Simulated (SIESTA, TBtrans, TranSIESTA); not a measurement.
# Green-function transport: 3 layers of MgO(001) between V(100) leads (relaxed at zero bias, lead layers held), part 4 of 4

Aim: how much does the transmission of 3 layers of MgO(001) between V(100) leads (relaxed at zero bias, lead layers held) hang on the level of theory, and what does each level cost? The current runs along the third cell vector; the first and last atoms are layers of the leads.

SIESTA 5.4.2, TranSIESTA 5.4.2 and TBtrans 5.4.2; PBE, numerical atomic orbitals (DZP), PseudoDojo norm-conserving files converted to PSML; other levels are named step by step (the session's first sound run).

So far, conductance (G₀): step 6 (transmission at zero bias) 6.5e-4; step 8 (case basis SZP, periodic cell) 0.00166; step 10 (LDA PseudoDojo norm-conserving, case functional LDA, periodic …) 8.0e-4.

**11. Self-consistent junction, 0 V (run 2)**

This step: PBE, numerical atomic orbitals (DZP), PseudoDojo norm-conserving files converted to PSML; periodic run of the junction (SIESTA 5.4.2).

 The transverse mesh named in this case acts in the transmission step alone.

File DEV.fdf:

```
SystemLabel DEV
NumberOfAtoms 23
NumberOfSpecies 3
%block ChemicalSpeciesLabel
  1 23 V
  2 8 O
  3 12 Mg
%endblock ChemicalSpeciesLabel
LatticeConstant 1.0 Ang
%block LatticeVectors
  2.990000 0.000000 0.000000
  0.000000 2.990000 0.000000
  0.000000 0.000000 32.460000
%endblock LatticeVectors
AtomicCoordinatesFormat Ang
%block AtomicCoordinatesAndAtomicSpecies
  0.000000 0.000000 0.747500 1
  1.495000 1.495000 2.242500 1
  0.000000 0.000000 3.737500 1
  1.495000 1.495000 5.232500 1
  0.000000 0.000000 6.727500 1
  1.495000 1.495000 8.222500 1
  -0.000000 0.000000 9.790480 1
  1.495000 1.495000 11.089515 1
  1.495000 1.495000 13.320393 2
  -0.000000 0.000000 13.281982 3
  -0.000000 0.000000 15.493292 2
  1.495000 1.495000 15.495060 3
  1.495000 1.495000 17.648499 2
  -0.000000 0.000000 17.671491 3
  1.495000 1.495000 19.860651 1
  0.000000 0.000000 21.159092 1
  1.495000 1.495000 22.703460 1
  0.000000 0.000000 24.237500 1
  1.495000 1.495000 25.732500 1
  0.000000 0.000000 27.227500 1
  1.495000 1.495000 28.722500 1
  0.000000 0.000000 30.217500 1
  1.495000 1.495000 31.712500 1
%endblock AtomicCoordinatesAndAtomicSpecies
XC.Functional GGA
XC.Authors PBE
PAO.BasisSize DZP
PAO.EnergyShift 0.01 Ry
PAO.SplitNorm 0.15
Mesh.Cutoff 300 Ry
ElectronicTemperature 300 K
Spin non-polarized
MaxSCFIterations 200
SCF.MustConverge true
SCF.DM.Tolerance 0.0001
SCF.H.Tolerance 0.001 eV
SCF.Mixer.Method Pulay
SCF.Mixer.Weight 0.05
SCF.Mixer.History 10
WriteMullikenPop 1
%block kgrid.MonkhorstPack
  10 0 0 0.0
  0 10 0 0.0
  0 0 2 0.0
%endblock kgrid.MonkhorstPack
%block TS.Elecs
  Left
  Right
%endblock TS.Elecs
%block TS.Elec.Left
  HS ELEC.TSHS
  DM-init bulk
  chemical-potential Left
  semi-inf-direction -A3
  electrode-position 1
  bulk true
  Eta 0.0001 eV
  Out-of-core true
  tbt.Out-of-core false
%endblock TS.Elec.Left
%block TS.Elec.Right
  HS ELEC.TSHS
  DM-init bulk
  chemical-potential Right
  semi-inf-direction +A3
  electrode-position end -1
  bulk true
  Eta 0.0001 eV
  Out-of-core true
  tbt.Out-of-core false
%endblock TS.Elec.Right
%block TS.ChemPots
  Left
  Right
%endblock TS.ChemPots
%block TS.ChemPot.Left
  mu V/2
  contour.eq
    begin
      C-Left
      T-Left
    end
%endblock TS.ChemPot.Left
%block TS.Contour.C-Left
  part circle
  from -100.0 eV + V/2 to -10 kT + V/2
  points 40
  method g-legendre
%endblock TS.Contour.C-Left
%block TS.Contour.T-Left
  part tail
  from prev to inf
  points 10
  method g-fermi
%endblock TS.Contour.T-Left
%block TS.ChemPot.Right
  mu -V/2
  contour.eq
    begin
      C-Right
      T-Right
    end
%endblock TS.ChemPot.Right
%block TS.Contour.C-Right
  part circle
  from -100.0 eV - V/2 to -10 kT - V/2
  points 40
  method g-legendre
%endblock TS.Contour.C-Right
%block TS.Contour.T-Right
  part tail
  from prev to inf
  points 10
  method g-fermi
%endblock TS.Contour.T-Right
TS.Elecs.Neglect.Principal true
TS.Contours.Eq.Pole 2.5 eV
%block TS.Contours.nEq
  neq
%endblock TS.Contours.nEq
%block TS.Contour.nEq.neq
  part line
  from -|V|/2 - 5 kT to |V|/2 + 5 kT
  delta 0.02 eV
  method mid-rule
%endblock TS.Contour.nEq.neq
Diag.ParallelOverK true
SaveElectrostaticPotential true
DM.UseSaveDM true
SolutionMethod diagon
TS.HS.Save true
```

On the command line:

```sh
> OMP_NUM_THREADS=1 mpirun -n 4 siesta DEV.fdf > dense.scf0.out
```

What it wrote:

```text
[...]
initatomlists: Number of atoms, orbitals, and projectors:     23   389   369
siesta: k-grid: Number of k-points = 116
Attempting to read DM from file... Failed...
InitMesh: MESH = 32 x 32 x 360 = 368640
[...]
iscf     Eharris(eV)        E_KS(eV)     FreeEng(eV)     dDmax    Ef(eV) dHmax(eV)
[...]
scf:   35   -40333.851973   -40333.851970   -40333.914814  0.000089 -5.868810  0.002787
   scf:   36   -40333.851971   -40333.851970   -40333.914814  0.000013 -5.868811  0.002078
   scf:   37   -40333.851971   -40333.851971   -40333.914815  0.000015 -5.868811  0.001317
   scf:   38   -40333.851971   -40333.851971   -40333.914815  0.000027 -5.868822  0.000879
[...]
SCF Convergence by DM+H criterion
max |DM_out - DM_in|         :     0.0000274160
max |H_out - H_in|      (eV) :     0.0008792404
SCF cycle converged after 38 iterations
siesta:         Total =  -40333.851971
siesta:         Fermi =      -5.868822
Job completed
```

The job ended after 5.2 min (4 MPI ranks of Arm Neoverse V1, shared host; peak memory 1.1 GiB).

Counted from each run's Fermi level, the end layer's on-site energies lie 0.0085 eV from those of the bulk electrode, a small step on average.

**12. Transmission at zero bias**

This step: PBE, numerical atomic orbitals (DZP), PseudoDojo norm-conserving files converted to PSML; Hamiltonian of the periodic cell between leads' self-energies (TBtrans 5.4.2).

File TBT.fdf:

```
TS.Voltage 0 eV
TBT.HS DEV.TSHS
%block TBT.k
  36 0 0 0.0
  0 36 0 0.0
  0 0 1 0.0
%endblock TBT.k
%block TBT.Contour.line
  from -0.62 eV to 0.62 eV
  delta 0.04 eV
  method mid-rule
%endblock TBT.Contour.line
TBT.T.Bulk true
TBT.DOS.Gf true
TBT.T.Eig 0
TBT.Elecs.Eta 0.0001 eV
%include DEV.fdf
```

On the command line:

```sh
> OMP_NUM_THREADS=1 mpirun -n 4 tbtrans TBT.fdf > dense.tbt0.out
```

What it wrote:

```text
[set-up: chosen lines alone; mixer, timer, moment and ruler lines and repeats of a warning are left out throughout]
                           *  WELCOME TO TBtrans  *
reinit: Reading from file TBT.fdf
reinit: System Label: DEV
tbt: Number of transport k-points = 650
tbt: Electronic temperature (reference)             =  300.0000 K
tbt: No applied bias
tbt:           >> Electrodes <<
tbt: >> Left
tbt:   Chemical shift                               =    0.000000 eV
tbt:   Electronic temperature                       =  300.000000 K
[...]
tbt:   Chemical shift                               =    0.000000 eV
tbt:   Electronic temperature                       =  300.000000 K
tbt:   Electrode self-energy imaginary Eta          =  0.1000E-03 eV
ts:              >> TBtrans contour <<
 Left principal cell is perfect!
 Right principal cell is perfect!
Region (11): [A]-device
  [ 7 -- 17 ]
  [ 1 -- 6 ]
  [ 18 -- 23 ]
  [ 14 -- 17 ]
Region (3): [TRI] device region
tbt: [memory] sum of electrode and sparse: 11.052 MB
tbt: Estimated file size of DEV.TBT.nc: 30.157 MB
[...]
Currents (ensure entire Fermi function window):
Left -> Right, V [V] / I [A]:  0.00000     V /  0.00000     A
Left -> Right, V [V] / P [W]:  0.00000     V /  0.00000     W
```

Wall time 14 min (4 MPI ranks); peak memory 0.33 GiB.

One spin. Table of transmission by energy, zero at the Fermi level:

| energy (eV) | transmission |
| --- | --- |
| -0.600 | 2.4e-4 |
| -0.560 | 2.5e-4 |
| -0.480 | 3.9e-4 |
| -0.440 | 3.9e-4 |
| -0.360 | 0.00119 |
| -0.320 | 0.00192 |
| -0.240 | 0.00341 |
| -0.200 | 0.00162 |
| -0.160 | 0.00120 |
| -0.080 | 6.7e-4 |
| -0.040 | 6.7e-4 |
| 0.000 | 6.1e-4 |
| 0.040 | 6.4e-4 |
| 0.080 | 6.2e-4 |
| 0.160 | 5.8e-4 |
| 0.200 | 6.3e-4 |
| 0.240 | 5.9e-4 |
| 0.280 | 0.00868 |
| 0.320 | 0.00171 |
| 0.360 | 0.00132 |
| 0.440 | 0.00107 |
| 0.480 | 8.0e-4 |
| 0.560 | 4.5e-4 |
| 0.600 | 5.6e-4 |

The conductance is 6.4e-4 G0, 2.0 % under that of the case periodic cell. Per area that is a resistance of 1.80 Ω µm².

**13. Levels compared**

This step: transmission of one junction over levels of basis, functional and code, with cost (SIESTA post-processed).

The levels are set side by side. They share one geometry, unless a row names other leads, so they differ by the settings that each row names.

Times from shared hosts; unsound rungs are left out. Ladder, by row:

| level | program | T at E_F, sum over listed spins | conductance (G0) | r.m.s. of T(E) from the first row | core-minutes, all zero-bias steps |
| --- | --- | --- | --- | --- | --- |
| periodic cell | TBtrans | 5.74e-4 | 6.54e-4 | 0 | 39.37 |
| basis SZP, periodic cell | TBtrans | 0.001906 | 0.001661 | 0.001843 | 16.01 |
| functional LDA, periodic cell | TBtrans | 7.26e-4 | 8.00e-4 | 8.58e-4 | 35.67 |
| periodic cell, transverse k mesh 36×36 | TBtrans | 6.06e-4 | 6.41e-4 | 0.00122 | 79.36 |

1e-10 stands for smaller values and for energies where a level's lead has no channel. The transmission by energy, zero at the Fermi level:

| energy (eV) | periodic cell | basis SZP, periodic cell | functional LDA, periodic cell | periodic cell, transverse k mesh … |
| --- | --- | --- | --- | --- |
| -0.600 | 2.0e-4 | 0.00167 | 2.4e-4 | 2.4e-4 |
| -0.520 | 2.4e-4 | 0.00102 | 2.7e-4 | 2.7e-4 |
| -0.480 | 3.0e-4 | 9.7e-4 | 3.5e-4 | 3.9e-4 |
| -0.440 | 4.5e-4 | 0.00116 | 3.2e-4 | 3.9e-4 |
| -0.360 | 0.00131 | 0.00209 | 0.00141 | 0.00119 |
| -0.280 | 0.00132 | 0.00453 | 0.00148 | 0.00206 |
| -0.240 | 0.00184 | 0.00631 | 0.00213 | 0.00341 |
| -0.200 | 0.00174 | 0.00388 | 0.00212 | 0.00162 |
| -0.120 | 8.3e-4 | 0.00429 | 0.00102 | 8.1e-4 |
| -0.040 | 6.2e-4 | 0.00151 | 7.7e-4 | 6.7e-4 |
| 0.000 | 5.7e-4 | 0.00191 | 7.3e-4 | 6.1e-4 |
| 0.040 | 8.1e-4 | 0.00130 | 9.0e-4 | 6.4e-4 |
| 0.120 | 5.7e-4 | 0.00166 | 7.0e-4 | 5.9e-4 |
| 0.200 | 6.3e-4 | 0.00122 | 7.3e-4 | 6.3e-4 |
| 0.240 | 4.9e-4 | 0.00236 | 7.1e-4 | 5.9e-4 |
| 0.280 | 0.00227 | 0.00163 | 0.00255 | 0.00868 |
| 0.320 | 0.00263 | 0.00156 | 0.00544 | 0.00171 |
| 0.360 | 7.3e-4 | 0.00161 | 0.00426 | 0.00132 |
| 0.400 | 0.00156 | 0.00289 | 0.00105 | 0.00146 |
| 0.440 | 0.00131 | 0.00163 | 0.00232 | 0.00107 |
| 0.480 | 4.0e-4 | 0.00484 | 4.9e-4 | 8.0e-4 |
| 0.520 | 3.8e-4 | 5.6e-4 | 5.7e-4 | 3.4e-4 |
| 0.600 | 5.9e-4 | 8.4e-4 | 1.0e-3 | 5.6e-4 |

**14. What came out**

```yaml
conductance_periodic_cell: 6.5e-4 G₀
conductance_basis_szp_periodic_cell: 0.00166 G₀
conductance_functional_lda_periodic_cell: 8.0e-4 G₀
conductance_periodic_cell_transverse_k_mesh_36x36: 6.4e-4 G₀
largest_force_component_left_on_a_free_atom_in_the_relaxation_shown_at_its_settings: 0.0675 eV/Å
```

The conductance is 6.5e-4 G0 by periodic cell and spans 6.4e-4 (periodic cell, transverse k mesh 36×36) to 0.00166 G0 (basis SZP, periodic cell) over the 4 levels of the ladder counted here; side tests aren't counted. So the choice decides the result. In the case periodic cell the junction passes 0.026 % of what the lead's channels allow, which is tunnelling. Among rungs that give a conductance the cost spans 16 to 79 core-minutes on shared hosts, where costs within about 30 % count as alike and the number of cycles enters too; among the ladder's rungs the cheapest within 10 % of the conductance by periodic cell is periodic cell, a match at the Fermi level that need not hold over the whole curve. In the case basis SZP, periodic cell T(E) doesn't run one way near the Fermi level; it lies from 0.0013 to 0.0019 within 0.08 eV. T(E) is not on one transverse mesh throughout (18×18 and 36×36), so differences between cases hold the meshes' errors too. The join to the bulk electrodes is poor in 2 of the transmission runs shown, as the density of states beside them shows, so differences of a few per cent between cases aren't significant. The barrier is strained to the lead's lattice, with one termination and registry; semilocal functionals give it too small a gap. Of the session's 16 records, 4 are not shown: repeated electrode runs and relaxations, cycles of the same form as earlier ones, some side tests of settings, or summaries that rest on unsound runs.

[Logs are printed without paths, hosts, clocks, repeated set-up lines and the standing remarks that a program may print on its own settings, such as how far it seeks lower states.]

[Hosts, paths, dates, database ids (printed as entryN), source tags and the programs' standing remarks are cut or masked in the printed files.]

[The hand estimate by Mott's formula is printed only where it lies within 25 % of the full integral.]
